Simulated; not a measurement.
# MgBrF (1T monolayer (Janus)): band edges against the vacuum level

Wanted: ionisation potential and electron affinity of MgBrF (1T monolayer (Janus)) from density functionals and G0W0.

Calculated with an electronic-structure code; density functionals and G0W0, plane waves, PAW, Coulomb interaction cut off across the vacuum.

### 1. The starting structure

The cell holds 3 atoms: 1 Mg, 1 F and 1 Br. Cell: a = 3.414 Å, b = 3.414 Å, c = 28.000 Å, α = 90.0°, β = 90.0°, γ = 120.0°. Vacuum lies along c.

The structure was relaxed with LDA. The runs that relaxed it are not among those shown. The default PAW set here is soft_2. Its files were made with PBE. The Coulomb interaction is cut off across the vacuum.

### 2. LDA, 6×6×1 mesh

The cheap functional maps the bands first; the places of the edges decide which points the dearer methods must see.

This step: DFT, LDA, plane waves, PAW.

input.yaml

```yaml
crystal:
  lattice:
    - [3.4137877791, 0.0, 0.0]
    - [-1.7068938896, 2.9564269398, 0.0]
    - [0.0, 0.0, 28.0]
  atoms:
    - { symbol: Mg, position: [0.0, 0.0, 0.5146408325] }
    - { symbol: F, position: [0.3333333333, 0.6666666667, 0.5432973803] }
    - { symbol: Br, position: [0.6666666667, 0.3333333333, 0.4567026197] }
  periodic: [true, true, false]
kpoints:
  mp_grid: { grid: [6, 6, 1] }
  band_path:
    path:
      - [0, 0, 0]
      - [0.5, 0, 0]
      - [0.3333333333333, 0.3333333333333, 0]
      - [0, 0, 0]
    npoints: 10
hamiltonian:
  xc: lda
scf:
  occupations: { method: fermi_dirac, width: 0.02 }
  n_extra_bands: 5
output:
  eigenvalues: true
  write_density: true
  write_potential: true
  elf: true
  volumetric_format: npy
```

Command:

```console
> dft run input.yaml --threads 4 --pin off --max-ram 13824MiB --backend cpu --events-out ev --progress --plain --runs-dir out
```

Numbers of over 12 decimals in the logs are rounded to 6 here.

The log of the run:

```text
scf.n_extra_bands = 5 over 12 filled bands (N_el = 24.0): the run solves 17 bands
Engine: dft, aarch64-unknown-linux-gnu
Pseudopotentials: kind: paw
Pseudopotential: Mg, paw, valence charge 10, recommended cutoff 420 eV (normal), Mg.paw
Pseudopotential: F, paw, valence charge 7, recommended cutoff 420 eV (normal), F.paw
Pseudopotential: Br, paw, valence charge 7, recommended cutoff 420 eV (normal), Br.paw
Functional definition: SPW92
  exchange = slater_x
  correlation = pw_c
Crystal: 3 atoms, lattice volume = 282.593 Å³
Basis set: ecut = 420 eV, 5517 PW (Γ)
Bands: 17, of which v1, the nominal top of the filled ones, is band 12 counted from 1 (11 counted from 0)
Symmetry: 6 space group operations
Space group: P3m1 (ITA 156), of the structure as read, at distance tolerance 6.6e-5 Å
k-points: 7 of 36 (time reversal used)
Non-local potential: Mg, projectors of the file, l = 0: 3, l = 1: 2, l = 2: 1
Non-local potential: F, projectors of the file, l = 0: 2, l = 1: 2, l = 2: 1
Non-local potential: Br, projectors of the file, l = 0: 2, l = 1: 2, l = 2: 2
PAW form: soft (Blöchl's): semilocal exchange-correlation on the pseudo side does not see the compensation charge
PAW frozen core: Mg, regenerated for the run's functional, and the local potential with it (the file was generated under x = pbe(κ = 0.804, μ = 0.219515), c = pbe(β = 0.066725))
PAW frozen core: F, regenerated for the run's functional, and the local potential with it (the file was generated under x = pbe(κ = 0.804, μ = 0.219515), c = pbe(β = 0.066725))
PAW frozen core: Br, regenerated for the run's functional, and the local potential with it (the file was generated under x = pbe(κ = 0.804, μ = 0.219515), c = pbe(β = 0.066725))
PAW one-centre angular grid: Mg, 110 points (default); XC on 64 Gauss nodes
PAW one-centre angular grid: F, 110 points (default); XC on 64 Gauss nodes
PAW one-centre angular grid: Br, 110 points (default); XC on 64 Gauss nodes
Initial density: superposition of atomic densities (neutral atoms: chi_scale 0, normalization atom), corrected by the library's trained network
Initial wavefunctions: pseudopotential atomic-orbital guess
Functional: x = slater, c = lda
SCF iter   1: F=—  HF=-5393.281145 eV  |F-HF|=—  |Δ(HF+E_count)|=         —  Δρ=4.72e-3  dr2=5.14e-2  ethr=1.77e-3  ⟨swp⟩=12.7  Hψ=1032  notcnv=0
preconditioner: auto → none  [insulator: Δε(μ)=2.258 eV  Ē_g=11.846 eV  σ=0.020 eV  W_gap=1.00  n_scr=16 (ndim 8)  ℏωp=8.3 eV  f_vac=0.790  D(μ)=0.00/eV (n_scr^D=0)  ε∞_Penn≈1.5]
SCF iter   2: F=—  HF=-5393.265450 eV  |F-HF|=—  |Δ(HF+E_count)|=   1.57e-2  Δρ=2.33e-3  dr2=9.65e-3  ethr=2.14e-4  ⟨swp⟩=3.7  Hψ=317  notcnv=0  defer=7
SCF iter   3: F=—  HF=-5393.262896 eV  |F-HF|=—  |Δ(HF+E_count)|=   2.55e-3  Δρ=6.47e-4  dr2=1.20e-3  ethr=4.02e-5  ⟨swp⟩=3.1  Hψ=230  notcnv=0  defer=7
SCF iter   4: F=—  HF=-5393.262859 eV  |F-HF|=—  |Δ(HF+E_count)|=   3.67e-5  Δρ=3.12e-4  dr2=5.79e-4  ethr=5.00e-6  ⟨swp⟩=3.7  Hψ=262  notcnv=0  defer=7
SCF iter   5: F=—  HF=-5393.262776 eV  |F-HF|=—  |Δ(HF+E_count)|=   8.29e-5  Δρ=1.26e-4  dr2=2.09e-5  ethr=2.41e-6  ⟨swp⟩=2.7  Hψ=188  notcnv=0  defer=7
SCF iter   6: F=—  HF=-5393.262794 eV  |F-HF|=—  |Δ(HF+E_count)|=   1.82e-5  Δρ=2.56e-5  dr2=1.82e-6  ethr=8.70e-8  ⟨swp⟩=3.4  Hψ=252  notcnv=0  defer=7
iter 7 met the thresholds in force, and the SCF goes on: an eigenvalue changes by 17.50 meV, over its tolerance of 10.00 meV (output.eigenvalues, Limitations)
SCF iter   7: F=-5393.262800 eV  HF=-5393.262800 eV  |F-HF|=3.52e-7  |Δ(HF+E_count)|=   5.71e-6  Δρ=5.07e-6  dr2=3.86e-8  ethr=4.17e-10  ⟨swp⟩=12.7  Hψ=678  notcnv=0
SCF iter   8: F=-5393.262800 eV  HF=-5393.262800 eV  |F-HF|=5.90e-9  |Δ(HF+E_count)|=   3.66e-7  Δρ=1.73e-6  dr2=4.27e-9  ethr=1.61e-10  ⟨swp⟩=6.0  Hψ=522  notcnv=0
SCF 1 converged in 8 iterations: F = -5393.262800 eV  dr2 = 4.27e-9
[...]
NSCF: frozen V_eff on 31 k-points
WARN: The output density's exchange-correlation potential varies sharply where the density is thin. Do not read a vacuum level from v_tot or v_xc, or from such a field of the output density. On a cell that repeats whose density bears no net charge and no dipole along the vacuum's axis use v_es (v_loc + v_h of the components); under efield.dipole_correction with no amplitude use v_es + v_field, which holds any externa [...]
SCF converged after 8 iterations
an eigenvalue changed by more than its tolerance at an iteration that met the thresholds in force, so the SCF went on 1 time: the last check found none over its tolerance
Free energy (F): -5393.262800 eV
Harris-Foulkes:  -5393.262800 eV  (|F-HF|=5.90e-9)
Internal energy: -5393.262800 eV  (E = F + TS)
E sigma→0 (E₀):  -5393.262800 eV
Fermi energy:    -4.467919 eV
--- Per-component energies (eV) ---
  E_band       = -659.188159
  E_kinetic    = 418.663457
  E_local      = -32307.597239  (includes V_loc(G=0)·N_el)
  E_nonlocal   = 243.959061
  E_hartree    = 15669.780099
  E_xc         = -369.810327
  E_vxc        = -245.515051  (∫ρ·V_xc dr)
  E_paw        = -2619.676731  (= ΣΔE_a)
  E_vpaw       = -108.260306  (= ΣTr[D̂ρ^β])
  E_aug_tail   = 0.002044  (compensation charges beyond the density's cutoff)
  E_ewald      = 13570.946594
  E_core_change = 0.470242  (= ΣΔE_core)
  E_smearing   = -0.000000  (= −TS)
  E_closure    = 0.000000  (closes the sum)
  Σ components = -5393.262800   (vs F -5393.262800, Δ=0.00e0)
--- Band table (eV; the first three rows and the last of 7) ---
  k-point 0: bands = [... 8 lower, -10.9397, -8.6637, -5.7323, -5.7323, -3.2174, -0.7768 (-0.8476°?), -0.1301, 0.4075, ... 1 higher]
  k-point 1: bands = [... 8 lower, -10.9925, -8.4123, -7.1386, -6.0261, -2.5925, -0.2894 (-0.3647°?), 0.3599, 0.8801, ... 1 higher]
  k-point 2: bands = [... 8 lower, -11.0068, -9.0085, -7.9740, -6.5309, -1.1729, 0.7185 (0.7180°), 1.0908, 1.4845, ... 1 higher]
  k-point 6: bands = [... 8 lower, -10.9360, -9.1460, -8.6031, -7.6205, 0.6557, 1.5370, 1.8099, 2.2826, ... 1 higher]
  ° read free of the cell's end (the report's vacuum.weakly_bound_levels)
  °? not known for the slab's own: over its row's bound_up_to_ev there, or no deeper under its free states than its continued_xc_part_ev in size
```

It took 3 s on 4 threads of Arm Neoverse V1, shared host; peak memory 0.45 GiB.

This step gave:

| Quantity | Value |
| --- | --- |
| filled bands | 12 |
| gap | 2.515 eV |
| valence top at | Γ |
| conduction bottom at | Γ |
| least direct gap | 2.515 eV |
| cell height | 28.00 Å |
| thickness between outer atoms | 2.425 Å |
| ionisation potential (top face) | 4.921 eV |
| electron affinity (top face) | 2.406 eV |

The gap is direct, at Γ.

Table of planar mean of the electrostatic potential energy by height above the sheet's middle:

```
height above the sheet's middle (Å)  planar mean of the electrostatic potential energy (eV)
                                 -8                                                   0.812
                                 -7                                                   0.811
                                 -6                                                   0.812
                                 -5                                                   0.811
                                 -4                                                   0.806
                                 -3                                                   0.649
                                 -2                                                   -3.72
                                 -1                                                   -15.8
                                  0                                                   -10.5
                                  1                                                   -12.8
                                  2                                                   -1.88
                                  3                                                  -0.842
                                  4                                                  -0.813
                                  5                                                  -0.811
                                  6                                                  -0.812
                                  7                                                  -0.811
                                  8                                                  -0.812
```

### 3. HSE06, 6×6×1 mesh

The screened hybrid is the usual rung above semilocal functionals: a quarter of exact exchange, cut off beyond a few ångström.

This step: DFT, HSE06, plane waves, PAW.

input.yaml

```yaml
crystal:
  lattice:
    - [3.4137877791, 0.0, 0.0]
    - [-1.7068938896, 2.9564269398, 0.0]
    - [0.0, 0.0, 28.0]
  atoms:
    - { symbol: Mg, position: [0.0, 0.0, 0.5146408325] }
    - { symbol: F, position: [0.3333333333, 0.6666666667, 0.5432973803] }
    - { symbol: Br, position: [0.6666666667, 0.3333333333, 0.4567026197] }
  periodic: [true, true, false]
kpoints:
  mp_grid: { grid: [6, 6, 1] }
  band_path:
    path: [[0.0, 0.0, 0.0], [0.5, 0.0, 0.0], [0.3333333333, 0.3333333333, 0.0]]
    npoints: 1
hamiltonian:
  xc: hse06
scf:
  occupations: { method: fixed }
  n_extra_bands: 5
  convergence: { dr2_threshold: 1.0e-10 }
output:
  eigenvalues: true
```

The log of the run:

```text
[...]
davidson cushion auto → on  (no smearing: the cushion is to keep the highest requested band from converging to the state above it; pin scf.eigensolver.cushion to override)
Crystal: 3 atoms, lattice volume = 282.593 Å³
Basis set: ecut = 420 eV, 5517 PW (Γ)
Bands: 17, of which v1, the nominal top of the filled ones, is band 12 counted from 1 (11 counted from 0)
Symmetry: 6 space group operations
[...]
k-points: 7 of 36 (time reversal used)
[...]
SCF iter   1: F=—  HF=-5519.347136 eV  |F-HF|=—  |Δ(HF+E_count)|=         —  Δρ=1.19e-3  dr2=1.79e-2  ethr=1.77e-3  ⟨swp⟩=14.6  Hψ=788  notcnv=0
[...]
SCF iter   3: F=-5519.343448 eV  HF=-5519.343265 eV  |F-HF|=1.83e-4  |Δ(HF+E_count)|=   3.39e-3  Δρ=2.73e-4  dr2=2.86e-4  ethr=1.15e-6  ⟨swp⟩=4.6  Hψ=664  notcnv=0  defer=1
SCF 1 stopped early in 3 iterations: F = -5519.343448 eV  dr2 = 2.86e-4
[...]
NSCF: frozen V_eff on 3 k-points
hybrid SCF converged: 2 outer / 14 inner (+3 warm-up), last move |dexx| = 3.09e-7 eV, tail = 2.02e-8 eV
Stability not checked: this state was not tested for a lower state beside it, because the functional holds exact exchange (a hybrid, or Hartree-Fock), whose exchange loop this test does not read (fock_operator; see scf.lower_state_search)
Free energy (F): -5521.496071 eV
Frozen-core exchange: fock
[...]
Internal energy: -5521.496071 eV  (E = F + TS)
E sigma→0 (E₀):  -5521.496071 eV
Fermi energy:    -6.215948 eV
[...]
--- Band table (eV; the first three rows and the last of 7) ---
  k-point 0: bands = [... 8 lower, -12.2444, -9.3534, -6.2159, -6.2159, -2.4500, -0.7624, 0.0129, 0.6591, ... 1 higher]
  k-point 1: bands = [... 8 lower, -12.2970, -9.0935, -7.6723, -6.5286, -1.8432, -0.2643, 0.5049, 1.1056, ... 1 higher]
  k-point 2: bands = [... 8 lower, -12.3344, -9.7428, -8.6099, -7.0710, -0.3730, 1.1546, 1.6266, 1.8829, ... 1 higher]
  k-point 6: bands = [... 8 lower, -12.2731, -9.8686, -9.3289, -8.2248, 1.7799, 2.5385, 2.7832, 3.0980, ... 1 higher]
  the weakly bound empty levels are not read free of the cell's end (exact_exchange)
```

Elapsed: 50 s, on 4 threads; peak memory 3.1 GiB.

This step gave:

* gap: 3.766 eV
* valence top at: Γ
* conduction bottom at: Γ
* least direct gap: 3.766 eV
* cell height: 28.00 Å
* thickness between outer atoms: 2.425 Å
* ionisation potential (top face): 5.289 eV
* electron affinity (top face): 1.523 eV
* exact-exchange fraction: 0.25

The gap stands +1.25 eV against LDA.

### 4. PBE0, 6×6×1 mesh

PBE0 keeps its quarter of exact exchange at all distances, which suits crystals with ε∞ near 4 best.

This step: DFT, PBE0, plane waves, PAW.

input.yaml, as its differences from that of step 3:

```diff
@@ -16,3 +16,3 @@
 hamiltonian:
-  xc: hse06
+  xc: pbe0
 scf:
@@ -20,3 +20,2 @@
   n_extra_bands: 5
-  convergence: { dr2_threshold: 1.0e-10 }
 output:
```

The log of the run:

```text
[...]
Crystal: 3 atoms, lattice volume = 282.593 Å³
Basis set: ecut = 420 eV, 5517 PW (Γ)
Bands: 17, of which v1, the nominal top of the filled ones, is band 12 counted from 1 (11 counted from 0)
Symmetry: 6 space group operations
[...]
k-points: 7 of 36 (time reversal used)
[...]
SCF iter   1: F=—  HF=-5519.347413 eV  |F-HF|=—  |Δ(HF+E_count)|=         —  Δρ=1.17e-3  dr2=1.76e-2  ethr=1.77e-3  ⟨swp⟩=14.6  Hψ=788  notcnv=0
[...]
k-point 0: bands = [... 8 lower, -12.6611, -9.7581, -6.5905, -6.5905, -2.1116, -0.6816, 0.1631, 0.8278, ... 1 higher]
  k-point 1: bands = [... 8 lower, -12.7143, -9.4957, -8.0651, -6.9063, -1.5067, -0.1831, 0.6621, 1.2789, ... 1 higher]
  k-point 2: bands = [... 8 lower, -12.7580, -10.1550, -9.0069, -7.4532, -0.0342, 1.2479, 1.9487, 2.0784, ... 1 higher]
  k-point 6: bands = [... 8 lower, -12.6968, -10.2806, -9.7390, -8.6169, 2.1614, 2.9016, 3.1523, 3.4500, ... 1 higher]
  the weakly bound empty levels are not read free of the cell's end (exact_exchange)
[key lines of the parts left out:]
Free energy (F): -5521.678920 eV
Fermi energy:    -6.590472 eV
```

It took 54 s on 4 threads; peak memory 3.1 GiB; 3.3 min of CPU time.

This step gave:

- gap: 4.479 eV
- valence top at: Γ
- conduction bottom at: Γ
- least direct gap: 4.479 eV
- ionisation potential (top face): 5.661 eV
- electron affinity (top face): 1.182 eV

The gap stands +1.96 eV against LDA.

### 5. G0W0@LDA, 73 bands, 6×6×1 mesh

G0W0 replaces the xc potential by the self-energy, built once from these orbitals. Only a window of levels is corrected, while the sums run over the empty bands that the input names.

This step: G0W0 on LDA, plane waves, PAW.

input.yaml, as its differences from that of step 4:

```diff
@@ -12,11 +12,11 @@
   mp_grid: { grid: [6, 6, 1] }
-  band_path:
-    path: [[0.0, 0.0, 0.0], [0.5, 0.0, 0.0], [0.3333333333, 0.3333333333, 0.0]]
-    npoints: 1
 hamiltonian:
-  xc: pbe0
+  xc: lda
 scf:
   occupations: { method: fixed }
-  n_extra_bands: 5
-output:
-  eigenvalues: true
+gw:
+  n_empty_bands: 61
+  ecut_chi: 21.0
+  qp_bands: [v2, c2]
+  qp_kpoints: band_edges
+  screening: { model: contour_deformation }
```

The log of the run:

```text
[...]
Crystal: 3 atoms, lattice volume = 282.593 Å³
Basis set: ecut = 420 eV, 5517 PW (Γ)
Bands: 16, of which v1, the nominal top of the filled ones, is band 12 counted from 1 (11 counted from 0)
Symmetry: 6 space group operations
[...]
k-points: 7 of 36 (time reversal used)
[...]
3    14      0.7343    -6.3901    -2.7140   -11.3052  0.8637     3.0120     2.9353  root ?
     5    11     -7.7476   -20.2565     2.3797   -16.3874  0.8343    -9.2695    -9.2371  root
     5    12     -7.5464   -19.8324     2.5136   -16.0153  0.8260    -8.8773    -8.8499  root
     5    13     -0.1599    -6.5766    -2.6160   -11.4082  0.8677     2.1414     2.0557  root ?
     5    14      0.9675    -5.4032    -2.5448   -10.0021  0.8680     3.0820     3.0215  root
[key lines of the parts left out:]
SCF converged after 8 iterations
Free energy (F): -5393.262800 eV
Fermi energy:    -5.732302 eV
```

Run time: 11 s. Hardware: 4 threads; peak memory 0.66 GiB.

Numbers from this step:

```yaml
bands_summed: 73
plane_waves_in_the_screening_matrix: 75
g0w0_gap_on_the_mesh: 5.380 eV
k_of_the_valence_top: 0, 0, 0
k_of_the_conduction_bottom: 0, 0, 0
starting_gap_on_the_mesh: 2.515 eV
least_direct_g0w0_gap_on_the_computed_points: 5.380 eV
```

The gap on the mesh goes from 2.51 eV to 5.38 eV, a correction of +2.86 eV. Between the two edge states, bare exchange in place of the xc potential would open the gap by 7.24 eV, and correlation takes back 4.37 eV.

(Continued in part 2 of 2.)

[Paths, hosts, dates, memory and timing lines, banners, echoed tables and standing remarks are left out of the program output.]

[Logs are printed without paths, hosts, clocks, repeated set-up lines and the standing remarks that a program may print on its own settings, such as how far it seeks lower states.]

[Runs of the session that timed out or met a known fault of the program may be left out.]

[Cells called generated may have been cut or substituted from an entry of the Crystallography Open Database or the Materials Project.]

[Hosts, paths, dates, database ids (printed as entryN), source tags and the programs' standing remarks are cut or masked in the printed files.]
